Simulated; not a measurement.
# Tl2PtC2 (built on the sites of a database entry of Na2PdC2): cost and accuracy of phonon frequencies, part 2 of 3

Which level is worth its cost for the vibrations of Tl2PtC2 (built on the sites of a database entry of Na2PdC2)?

DFT PBEsol, scalar-relativistic, plane waves, PAW (the session's first sound run).

So far. Step 4 (Relaxing to small forces for the phonons): The largest force component left is 0.47 meV/Å and the pressure is 0.000 GPa, within the tolerances set. The cell now holds 21.75 Å³/atom.

The structure was built from a prototype and need not be the compound's stable phase.

### 5. Phonons at this level, cutoff 420 eV, task phonons by linear response

Phonons at the base level, against which the other rungs are read.

The input, input.yaml:

```yaml
crystal:
  lattice:
    - [4.9100872428, -3.396e-06, 0.0]
    - [-2.4550406804, 4.2522619851, 0.0]
    - [0.0, 0.0, 5.2084405748]
  atoms:
    - { symbol: Tl, position: [0.3333333333, 0.6666666667, 0.7956906155] }
    - { symbol: Tl, position: [0.6666666667, 0.3333333333, 0.2043093845] }
    - { symbol: Pt, position: [0.0, 0.0, 0.0] }
    - { symbol: C, position: [0.0, 0.0, 0.6218750287] }
    - { symbol: C, position: [0.0, 0.0, 0.3781249713] }
kpoints:
  mp_grid: { grid: [9, 9, 8] }
hamiltonian:
  xc: pbesol
scf:
  occupations: { method: methfessel_paxton, width: 0.2 }
output:
  eigenvalues: true
phonons:
  method: dfpt
```

Launch:

```sh
$ dft run input.yaml --threads 8 --pin off --max-ram 14336MiB --backend cpu --events-out ev --progress --plain --runs-dir out
```

Numbers of over 12 decimals in the logs are rounded to 6 here.

What it wrote:

```text
[...]
Crystal: 5 atoms, lattice volume = 108.747 Å³
Basis set: ecut = 420 eV, 2123 PW (Γ), exchange–correlation on 72×72×72 points (8 copies of the dense FFT grid, shifted against one another)
Bands: 32, of which v1, the nominal top of the filled ones, is band 26 counted from 1 (25 counted from 0)
Symmetry: 12 space group operations
k-points: 185 of 648 (irreducible under 2 space group operations, time reversal used)
[...]
SCF iter   1: F=—  HF=-35466.009937 eV  |F-HF|=—  |Δ(HF+E_count)|=         —  Δρ=4.21e-3  dr2=1.75e-2  ethr=1.77e-3  ⟨swp⟩=5.5  Hψ=22692  notcnv=0
[...]
SCF iter  11: F=-35466.009308 eV  HF=-35466.009308 eV  |F-HF|=0.00e0  |Δ(HF+E_count)|=  8.00e-11  S|Δr|=    0.00e0  Δρ=6.79e-8  dr2=6.20e-12  ethr=1.00e-12  ⟨swp⟩=8.4  Hψ=32141  notcnv=0
SCF 1 converged in 11 iterations: F = -35466.009308 eV  dr2 = 6.20e-12
[...]
DFPT response loops at Γ: preconditioner auto → Kerker (q_TF=auto, 2.413 Å⁻¹) (partly filled bands, converged f_vac=0.071); β = 1.00, the filter's whole step (`scf.mixing.beta` (0.50) is not read by the response loops under this deck's `scf.mixing.preconditioner`; to damp them name `kerker` or `kerker_dos`, under which they read `scf.mixing.beta`, and type it under 1.00, their step now; both keys bind the ground state too); Broyden in place of MSR1
SCF converged after 11 iterations
[...]
Free energy (F): -35466.009308 eV
[...]
Internal energy: -35466.011440 eV  (E = F + TS)
E sigma→0 (E₀):  -35466.009841 eV
Entropy (-TS):   0.002131 eV (0.426 meV/atom)
Fermi energy:    8.889709 eV
[...]
--- Band table (eV; the first three rows and the last of 185) ---
  k-point 0: bands = [... 22 lower, 5.9273, 5.9273, 6.1936, 8.2384, 11.5739, 12.0428, 12.0428, 13.0177, ... 2 higher]
  k-point 1: bands = [... 22 lower, 6.1479, 6.2286, 6.2286, 8.4355, 11.4553, 11.9048, 11.9048, 12.8668, ... 2 higher]
  k-point 2: bands = [... 22 lower, 6.2334, 6.9720, 6.9720, 8.8682, 11.2182, 11.3577, 11.3577, 12.8179, ... 2 higher]
  k-point 184: bands = [... 22 lower, 6.3402, 6.9981, 7.8699, 8.0142, 9.2026, 9.9614, 12.1094, 12.1233, ... 2 higher]
--- Phonons (Γ-DFPT): 6 representative perturbations + reference, on 185 of 648 k-points (Σ response iterations 20) ---
  k mesh reduced under 2 symmetry operations, with k and −k counted as one. Each operation leaves every solved perturbation unchanged. A smaller set is not used because it would not reduce the number of displacements times k-points to solve
  ASR residual: 4.579e-5 → 0.000e0 eV/Å²; symmetrization residual: 2.519e-4 eV/Å²
  ASR residual per site (eV/Å²): 3.20e-5 3.20e-5 4.58e-5 2.72e-6 2.72e-6
  Γ frequencies (cm⁻¹): 0.00 0.00 0.00 11.46 43.54 65.94 65.94 85.81 85.81 246.27 246.27 386.40 386.40 575.89 1811.97
  non-analytic LO–TO correction: not included (Born effective charges unavailable; polar crystals: no LO–TO splitting at Γ)
```

It took 52 s on 8 threads of Arm Neoverse V2, shared host; peak memory 2.2 GiB; 6.3 min of CPU time.

This step gave:

| Quantity | Value |
| --- | --- |
| sum-rule residual before enforcement | 4.58e-5 eV/Å² |
| point group | -3m |
| highest optical mode at the zone centre (no LO-TO term) | 1812 cm⁻¹ |
| lowest optical zone-centre mode | 11.46 cm⁻¹ |

Patterns of degenerate modes are one choice out of their space. Modes at Γ, with each element's share of the kinetic energy:

```tsv
mode	frequency (cm⁻¹)	symmetry	Tl %	Pt %	C %
1	0.0	acoustic	65	31	4
2	0.0	acoustic	65	31	4
3	0.0	acoustic	65	31	4
4	11.5	A2u	35	58	7
5	43.5	A1g	100	0	0
6	65.9	Eg	100	0	0
7	65.9	Eg	100	0	0
8	85.8	Eu	35	62	3
9	85.8	Eu	35	62	3
10	246.3	Eu	0	7	93
11	246.3	Eu	0	7	93
12	386.4	Eg	0	0	100
13	386.4	Eg	0	0	100
14	575.9	A2u	0	11	89
15	1812.0	A1g	0	0	100
```

Displacements in mode 5 (43.5 cm⁻¹), the largest set to 1:
```
Tl1  0.00  0.00 -1.00
Tl2  0.00  0.00  1.00
Pt3  0.00  0.00  0.00
C4   0.00  0.00  0.01
C5   0.00  0.00 -0.01
```

Displacements in mode 15 (1812.0 cm⁻¹), the largest set to 1:
```
Tl1  0.00  0.00  0.00
Tl2  0.00  0.00  0.00
Pt3  0.00  0.00  0.00
C4   0.00  0.00 -1.00
C5   0.00  0.00  1.00
```

Acoustic zeros apart, the lowest mode solved is real, 11.5 cm⁻¹.

### 6. Relaxation at the next level, cutoff 420 eV, level LDA, PAW

LDA is the simplest rung. It overbinds, so a smaller cell is to be expected. The cell is relaxed at this level first, starting from the base cell; the level goes from PBEsol, PAW to LDA, PAW.

This step: DFT LDA, scalar-relativistic, plane waves, PAW.

Changes to input.yaml since step 5:

```diff
@@ -14,3 +14,3 @@
 hamiltonian:
-  xc: pbesol
+  xc: lda
 scf:
@@ -18,4 +18,9 @@
 output:
+  forces: true
+  stress: true
   eigenvalues: true
-phonons:
-  method: dfpt
+relax:
+  adjacent_minimum: "off"
+  f_tol: 0.001
+  max_steps: 60
+  cell: { stress_tol: 0.01 }
```

What it wrote:

```text
[...]
Crystal: 5 atoms, lattice volume = 108.747 Å³
Basis set: ecut = 420 eV, 2123 PW (Γ)
Bands: 32, of which v1, the nominal top of the filled ones, is band 26 counted from 1 (25 counted from 0)
Symmetry: 12 space group operations
[...]
k-points: 81 of 648
[...]
cell:  # Å, volume = 104.0252 Å³
    - [4.814244, -3.3296988028932858e-6, 1.1553172495179003e-17]
    - [-2.407119, 4.169259, -1.1553175570753525e-17]
    - [1.2255177023802938e-17, -7.075544822301345e-18, 5.182646]
  atoms:
    - { symbol: Tl, position: [0.333333, 0.666667, 0.795675] }
    - { symbol: Tl, position: [0.666667, 0.333333, 0.204325] }
    - { symbol: Pt, position: [0, 0, 0] }
    - { symbol: C, position: [0, 0, 0.621769] }
    - { symbol: C, position: [0, 0, 0.378231] }
[key lines of the parts left out:]
SCF converged after 6 iterations
Free energy (F): -35021.398011 eV
Fermi energy:    9.327454 eV
P = ⅓ Tr σ = -0.0035 GPa (-0.035 kbar)
```

The job ended after 15 s (8 threads; peak memory 0.64 GiB).

Step by step:

```tsv
step	energy less that of the first step (eV)	largest force component (eV/Å)	pressure (GPa)	volume (Å³)
1	0.0000	0.2469	-2.41	108.75
2	-0.0350	0.1535	0.61	103.00
3	-0.0360	0.0420	-0.06	104.21
4	-0.0362	0.0160	0.00	104.12
5	-0.0362	0.0017	0.00	104.11
6	-0.0362	0.0006	0.00	104.11
7*	-0.0324	0.0026	-0.04	104.11
8	-0.0325	0.0008	0.00	104.03
9*	-0.0325	0.0008	0.00	104.03
```

Relaxation steps marked * repeat the geometry before them on a plane-wave basis chosen anew for their cell, so energy and pressure can jump there.

The run keeps the 12 symmetry operations that it works with, so distortions that break them were not tested.

```tsv
conventional cell, symmetrised	before	after	change
a (Å)	4.910	4.814	-2.0 %
b (Å)	4.910	4.814	-2.0 %
c (Å)	5.208	5.183	-0.5 %
volume (Å³/atom)	21.75	20.81	-4.3 %
```

The relaxed structure:

```xyz
5
Lattice="4.8142 0.0000 0.0000 -2.4071 4.1693 0.0000 0.0000 0.0000 5.1826" Properties=species:S:1:pos:R:3 pbc="T T T"
Tl    0.0000    2.7795    4.1237
Tl    2.4071    1.3898    1.0589
Pt    0.0000    0.0000    0.0000
C     0.0000    0.0000    3.2224
C     0.0000    0.0000    1.9602
```

Numbers from this step:

```yaml
pressure: -0.003494 GPa
volume_per_atom: 20.81 Å³
```

The volume is 20.81 Å³/atom, -4.3 % against the base level.

The cell shrank by 4.3 % in volume.

### 7. Phonons at this level, cutoff 420 eV, task phonons by linear response (run 2)

Phonons at this level's own cell.

The input, input.yaml:

```yaml
crystal:
  lattice:
    - [4.8142442629, -3.3297e-06, 0.0]
    - [-2.4071192478, 4.1692594965, 0.0]
    - [0.0, 0.0, 5.1826458144]
  atoms:
    - { symbol: Tl, position: [0.3333333333, 0.6666666667, 0.7956752856] }
    - { symbol: Tl, position: [0.6666666667, 0.3333333333, 0.2043247144] }
    - { symbol: Pt, position: [0.0, 0.0, 0.0] }
    - { symbol: C, position: [0.0, 0.0, 0.6217691734] }
    - { symbol: C, position: [0.0, 0.0, 0.3782308266] }
kpoints:
  mp_grid: { grid: [9, 9, 8] }
hamiltonian:
  xc: lda
scf:
  occupations: { method: methfessel_paxton, width: 0.2 }
output:
  eigenvalues: true
phonons:
  method: dfpt
```

What it wrote:

```text
[...]
Crystal: 5 atoms, lattice volume = 104.025 Å³
Basis set: ecut = 420 eV, 2009 PW (Γ), exchange–correlation on 72×72×72 points (8 copies of the dense FFT grid, shifted against one another)
Bands: 32, of which v1, the nominal top of the filled ones, is band 26 counted from 1 (25 counted from 0)
Symmetry: 12 space group operations
k-points: 185 of 648 (irreducible under 2 space group operations, time reversal used)
[...]
k-point 1: bands = [... 22 lower, 6.5218, 6.5218, 6.6922, 8.8290, 11.9689, 12.3899, 12.3899, 13.3957, ... 2 higher]
  k-point 2: bands = [... 22 lower, 6.7386, 7.2718, 7.2718, 9.3366, 11.7199, 11.7849, 11.7849, 13.3728, ... 2 higher]
  k-point 184: bands = [... 22 lower, 6.6422, 7.3633, 8.1684, 8.3105, 9.5966, 10.3741, 12.5923, 12.5947, ... 2 higher]
[...]
ASR residual: 7.547e-5 → 0.000e0 eV/Å²; symmetrization residual: 2.616e-4 eV/Å²
  ASR residual per site (eV/Å²): 6.26e-5 6.26e-5 7.55e-5 2.02e-5 2.02e-5
[...]
[key lines of the parts left out:]
SCF converged after 11 iterations
Free energy (F): -35021.398013 eV
Fermi energy:    9.327455 eV
```

Wall time 51 s (8 threads); peak memory 2.1 GiB; 6.1 min of CPU time.

Patterns of degenerate modes are one choice out of their space. Modes at Γ, with each element's share of the kinetic energy:

```tsv
mode	frequency (cm⁻¹)	symmetry	Tl %	Pt %	C %
1	0.0	acoustic	65	31	4
2	0.0	acoustic	65	31	4
3	0.0	acoustic	65	31	4
4	16.5	A2u	35	58	7
5	46.7	A1g	100	0	0
6	70.3	Eg	100	0	0
7	70.3	Eg	100	0	0
8	94.6	Eu	35	63	3
9	94.6	Eu	35	63	3
10	244.9	Eu	0	6	93
11	244.9	Eu	0	6	93
12	390.7	Eg	0	0	100
13	390.7	Eg	0	0	100
14	587.9	A2u	0	11	89
15	1838.1	A1g	0	0	100
```

The highest optical mode at the zone centre (no LO-TO term) is 1838.1 cm⁻¹, +26.1 cm⁻¹ against the base run, at a volume -4.3 % from the base. Acoustic zeros apart, the lowest mode solved is real, 16.5 cm⁻¹.

### 8. Relaxation at the next level, cutoff 420 eV, level PBE, PAW

PBE is the common GGA; it tends to give cells a little large. The cell is relaxed at this level first, starting from the base cell; the level goes from PBEsol, PAW to PBE, PAW.

This step: DFT PBE, scalar-relativistic, plane waves, PAW.

The input, input.yaml:

```yaml
crystal:
  lattice:
    - [4.9100872428, -3.396e-06, 0.0]
    - [-2.4550406804, 4.2522619851, 0.0]
    - [0.0, 0.0, 5.2084405748]
  atoms:
    - { symbol: Tl, position: [0.3333333333, 0.6666666667, 0.7956906155] }
    - { symbol: Tl, position: [0.6666666667, 0.3333333333, 0.2043093845] }
    - { symbol: Pt, position: [0.0, 0.0, 0.0] }
    - { symbol: C, position: [0.0, 0.0, 0.6218750287] }
    - { symbol: C, position: [0.0, 0.0, 0.3781249713] }
kpoints:
  mp_grid: { grid: [9, 9, 8] }
hamiltonian:
  xc: pbe
scf:
  occupations: { method: methfessel_paxton, width: 0.2 }
output:
  forces: true
  stress: true
  eigenvalues: true
relax:
  adjacent_minimum: "off"
  f_tol: 0.001
  max_steps: 60
  cell: { stress_tol: 0.01 }
```

What it wrote:

```text
[...]
Crystal: 5 atoms, lattice volume = 108.747 Å³
Basis set: ecut = 420 eV, 2123 PW (Γ), exchange–correlation on 72×72×72 points (8 copies of the dense FFT grid, shifted against one another)
Bands: 32, of which v1, the nominal top of the filled ones, is band 26 counted from 1 (25 counted from 0)
Symmetry: 12 space group operations
[...]
k-points: 81 of 648
[...]
cell:  # Å, volume = 117.8315 Å³
    - [5.098164, -3.526067280924241e-6, -2.0476052023342524e-17]
    - [-2.549079, 4.415141, 2.0476057474280284e-17]
    - [-2.1720236792047725e-17, 1.2540211265381093e-17, 5.234840]
  atoms:
    - { symbol: Tl, position: [0.333333, 0.666667, 0.788883] }
    - { symbol: Tl, position: [0.666667, 0.333333, 0.211117] }
    - { symbol: Pt, position: [0, 0, -3.2577436097655192e-19] }
    - { symbol: C, position: [0, 0, 0.621365] }
    - { symbol: C, position: [0, 0, 0.378635] }
[key lines of the parts left out:]
SCF converged after 6 iterations
Free energy (F): -35911.113941 eV
Fermi energy:    8.004425 eV
P = ⅓ Tr σ = 0.0011 GPa (0.011 kbar)
```

The job ended after 17 s (8 threads; peak memory 0.69 GiB; 2.1 min of CPU time).

Step by step:

```tsv
step	energy less that of the first step (eV)	largest force component (eV/Å)	pressure (GPa)	volume (Å³)
1	0.0000	0.3963	3.44	108.75
2	-0.0808	0.1049	-0.45	118.65
3	-0.0831	0.0546	-0.07	117.64
4	-0.0834	0.0188	0.01	117.46
5	-0.0833	0.0294	-0.02	117.50
6	-0.0834	0.0003	0.00	117.49
7*	-0.0925	0.0045	0.08	117.49
8	-0.0924	0.0004	0.01	117.80
9	-0.0924	0.0002	0.00	117.83
10*	-0.0926	0.0000	0.00	117.83
```

Relaxation steps marked * repeat the geometry before them on a plane-wave basis chosen anew for their cell, so energy and pressure can jump there.

Forces are held to the 12 operations that the run works with; a distortion that breaks them can't arise in this run.

```tsv
conventional cell, symmetrised	before	after	change
a (Å)	4.910	5.098	+3.8 %
b (Å)	4.910	5.098	+3.8 %
c (Å)	5.208	5.235	+0.5 %
volume (Å³/atom)	21.75	23.57	+8.4 %
```

The atoms that moved most (Å, as changes of fractional coordinates times the final cell):

```tsv
atom	dx	dy	dz	length
Tl2	0.000	0.000	0.036	0.036
Tl1	0.000	0.000	-0.036	0.036
```

The volume is 23.57 Å³/atom, +8.4 % against the base level.

### 9. Phonons at this level, cutoff 420 eV, task phonons by linear response (run 3)

Phonons at this level's own cell.

The input, input.yaml:

```yaml
crystal:
  lattice:
    - [5.0981635826, -3.5261e-06, 0.0]
    - [-2.5490787376, 4.4151409382, 0.0]
    - [0.0, 0.0, 5.2348400896]
  atoms:
    - { symbol: Tl, position: [0.3333333333, 0.6666666667, 0.7888834394] }
    - { symbol: Tl, position: [0.6666666667, 0.3333333333, 0.2111165606] }
    - { symbol: Pt, position: [0.0, 0.0, 0.0] }
    - { symbol: C, position: [0.0, 0.0, 0.6213650627] }
    - { symbol: C, position: [0.0, 0.0, 0.3786349373] }
kpoints:
  mp_grid: { grid: [9, 9, 8] }
hamiltonian:
  xc: pbe
scf:
  occupations: { method: methfessel_paxton, width: 0.2 }
output:
  eigenvalues: true
phonons:
  method: dfpt
```

What it wrote:

```text
[...]
Crystal: 5 atoms, lattice volume = 117.832 Å³
Basis set: ecut = 420 eV, 2315 PW (Γ), exchange–correlation on 72×72×72 points (8 copies of the dense FFT grid, shifted against one another)
Bands: 32, of which v1, the nominal top of the filled ones, is band 26 counted from 1 (25 counted from 0)
Symmetry: 12 space group operations
k-points: 185 of 648 (irreducible under 2 space group operations, time reversal used)
[...]
k-point 1: bands = [... 22 lower, 5.3202, 5.5942, 5.5942, 7.4366, 10.4101, 10.8471, 10.8471, 11.8409, ... 2 higher]
  k-point 2: bands = [... 22 lower, 5.3790, 6.3176, 6.3176, 7.7506, 10.2050, 10.4561, 10.4561, 11.7111, ... 2 higher]
  k-point 184: bands = [... 22 lower, 5.7437, 6.1891, 7.2261, 7.3516, 8.3504, 8.9880, 11.1044, 11.1778, ... 2 higher]
[...]
ASR residual: 5.118e-5 → 0.000e0 eV/Å²; symmetrization residual: 2.317e-4 eV/Å²
  ASR residual per site (eV/Å²): 2.43e-5 2.43e-5 5.12e-5 4.55e-5 4.55e-5
[...]
[key lines of the parts left out:]
SCF converged after 11 iterations
Free energy (F): -35911.113941 eV
Fermi energy:    8.004425 eV
```

Elapsed: 54 s, on 8 threads; peak memory 2.3 GiB.

The highest optical mode at the zone centre (no LO-TO term) is 1804.4 cm⁻¹, -7.6 cm⁻¹ against the base run, at a volume +8.4 % from the base. Acoustic zeros apart, the lowest mode solved is slightly imaginary, 9.5i cm⁻¹, too near zero to call.

### 10. Relaxation at the next level, cutoff 500 eV, level r2SCAN, PAW

The meta-GGA r2SCAN uses the kinetic energy density and often gives cells nearer experiment than a GGA. The cell is relaxed at this level first, starting from the base cell; the level goes from PBEsol, PAW to r2SCAN, PAW, with a cutoff of 500 eV.

This step: DFT r2SCAN, scalar-relativistic, plane waves, PAW.

The input, input.yaml:

```yaml
crystal:
  lattice:
    - [4.9100872428, -3.396e-06, 0.0]
    - [-2.4550406804, 4.2522619851, 0.0]
    - [0.0, 0.0, 5.2084405748]
  atoms:
    - { symbol: Tl, position: [0.3333333333, 0.6666666667, 0.7956906155] }
    - { symbol: Tl, position: [0.6666666667, 0.3333333333, 0.2043093845] }
    - { symbol: Pt, position: [0.0, 0.0, 0.0] }
    - { symbol: C, position: [0.0, 0.0, 0.6218750287] }
    - { symbol: C, position: [0.0, 0.0, 0.3781249713] }
kpoints:
  mp_grid: { grid: [9, 9, 8] }
hamiltonian:
  xc: r2scan
scf:
  occupations: { method: methfessel_paxton, width: 0.2 }
output:
  forces: true
  stress: true
  eigenvalues: true
relax:
  adjacent_minimum: "off"
  f_tol: 0.001
  max_steps: 60
  cell: { stress_tol: 0.01 }
```

What it wrote:

```text
[...]
Crystal: 5 atoms, lattice volume = 108.747 Å³
Basis set: ecut = 500 eV, 2761 PW (Γ), exchange–correlation on 144×144×160 points (64 copies of the dense FFT grid, shifted against one another)
Bands: 32, of which v1, the nominal top of the filled ones, is band 26 counted from 1 (25 counted from 0)
Symmetry: 12 space group operations
[...]
k-points: 81 of 648
[...]
cell:  # Å, volume = 113.2876 Å³
    - [5.009017, -3.4644106996810503e-6, -9.989158937453598e-18]
    - [-2.504506, 4.337938, 9.989161596671473e-18]
    - [-1.0596129430983645e-17, 6.117691208067615e-18, 5.213705]
  atoms:
    - { symbol: Tl, position: [0.333333, 0.666667, 0.787158] }
    - { symbol: Tl, position: [0.666667, 0.333333, 0.212842] }
    - { symbol: Pt, position: [0, 0, 0] }
    - { symbol: C, position: [0, 0, 0.620967] }
    - { symbol: C, position: [0, 0, 0.379033] }
[key lines of the parts left out:]
SCF converged after 6 iterations
Free energy (F): -35955.298231 eV
Fermi energy:    8.485908 eV
P = ⅓ Tr σ = 0.0037 GPa (0.037 kbar)
```

It took 31 s on 8 threads; peak memory 0.98 GiB.

Step by step:

```tsv
step	energy less that of the first step (eV)	largest force component (eV/Å)	pressure (GPa)	volume (Å³)
1	0.0000	0.8597	1.56	108.75
2	-0.0340	0.0199	-0.39	114.12
3	-0.0350	0.0104	-0.05	113.36
4	-0.0350	0.0052	0.00	113.28
5	-0.0350	0.0010	0.00	113.29
6*	-0.0356	0.0012	0.00	113.29
7	-0.0356	0.0001	0.00	113.29
8*	-0.0356	0.0001	0.00	113.29
```

Relaxation steps marked * repeat the geometry before them on a plane-wave basis chosen anew for their cell, so energy and pressure can jump there.

Forces are held to the 12 operations that the run works with; a distortion that breaks them can't arise in this run.

```tsv
conventional cell, symmetrised	before	after	change
a (Å)	4.910	5.009	+2.0 %
b (Å)	4.910	5.009	+2.0 %
c (Å)	5.208	5.214	+0.1 %
volume (Å³/atom)	21.75	22.66	+4.2 %
```

The atoms that moved most (Å, as changes of fractional coordinates times the final cell):

```tsv
atom	dx	dy	dz	length
Tl2	0.000	0.000	0.044	0.044
Tl1	0.000	0.000	-0.044	0.044
```

Final coordinates:

```xyz
5
Lattice="5.0090 0.0000 0.0000 -2.5045 4.3379 0.0000 0.0000 0.0000 5.2137" Properties=species:S:1:pos:R:3 pbc="T T T"
Tl    0.0000    2.8920    4.1040
Tl    2.5045    1.4460    1.1097
Pt    0.0000    0.0000    0.0000
C     0.0000    0.0000    3.2375
C     0.0000    0.0000    1.9762
```

The volume is 22.66 Å³/atom, +4.2 % against the base level.

(Continued in part 3 of 3.)

[Logs are printed without paths, hosts, clocks, repeated set-up lines and the standing remarks that a program may print on its own settings, such as how far it seeks lower states.]

[Hosts, paths, dates, database ids (printed as entryN), source tags and the programs' standing remarks are cut or masked in the printed files.]
